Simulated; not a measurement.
# Calculated records

### Simulated STM of In2SSe, 2 layers, AA'

The cell holds 8 atoms: 2 Se, 4 In and 2 S. Its edges and angles: a = 3.885 Å, b = 3.885 Å, c = 30.287 Å, α = 90.0°, β = 90.0°, γ = 120.0°. Vacuum lies along c.

* method: plane-wave DFT, LDA, built-in PAW; Tersoff-Hamann images (and 1 further level or step)
* program: unnamed code
* settings of one run: cutoff 420 eV, 18×18×1 k-mesh, smearing width 0.05 eV, surface In2SSe, 2 layers, AA', biases (-0.8, -2, -3, 0.8, 2, 3) V, heights (2.5, 4) Å
* cost: 4 runs, 11 min in all on 2 threads of Arm Neoverse N1, shared host (the runs of this entry)
* notes: The program’s warnings: xc potential rough in thin density. Spin-orbit coupling is left out, which matters for the bands of elements this heavy.
* filled states, sample bias -0.8 V, setpoint the mean density at 2.5 Å: corrugation 0.60 Å, highest over S
* filled states, sample bias -0.8 V, setpoint the mean density at 4 Å: corrugation 0.15 Å, highest over S
* filled states, sample bias -2 V, setpoint the mean density at 2.5 Å: corrugation 0.83 Å, highest over S
* filled states, sample bias -2 V, setpoint the mean density at 4 Å: corrugation 0.28 Å, highest over S
* filled states, sample bias -3 V, setpoint the mean density at 2.5 Å: corrugation 0.78 Å, highest over S
* filled states, sample bias -3 V, setpoint the mean density at 4 Å: corrugation 0.30 Å, highest over S
* empty states, sample bias +0.8 V, setpoint the mean density at 2.5 Å: corrugation 0.19 Å, highest over S
* empty states, sample bias +0.8 V, setpoint the mean density at 4 Å: corrugation 0.043 Å, highest over S
* empty states, sample bias +2 V, setpoint the mean density at 2.5 Å: corrugation 0.33 Å, highest over S
* empty states, sample bias +2 V, setpoint the mean density at 4 Å: corrugation 0.14 Å, highest over S
* empty states, sample bias +3 V, setpoint the mean density at 2.5 Å: corrugation 0.26 Å, highest over S
* empty states, sample bias +3 V, setpoint the mean density at 4 Å: corrugation 0.081 Å, highest over S

The bright spots lie over S in the filled states and over S in the empty states, with corrugations from 0.043 to 0.83 Å. Between 3 and 5 Å the density falls as exp(−2κz) with κ from 1.08 to 1.44 Å⁻¹, so the current drops by a factor of 8.6 to 18 per ångström.

[Hosts, paths, dates, database ids (printed as entryN), source tags and the programs' standing remarks are cut or masked in the printed files.]
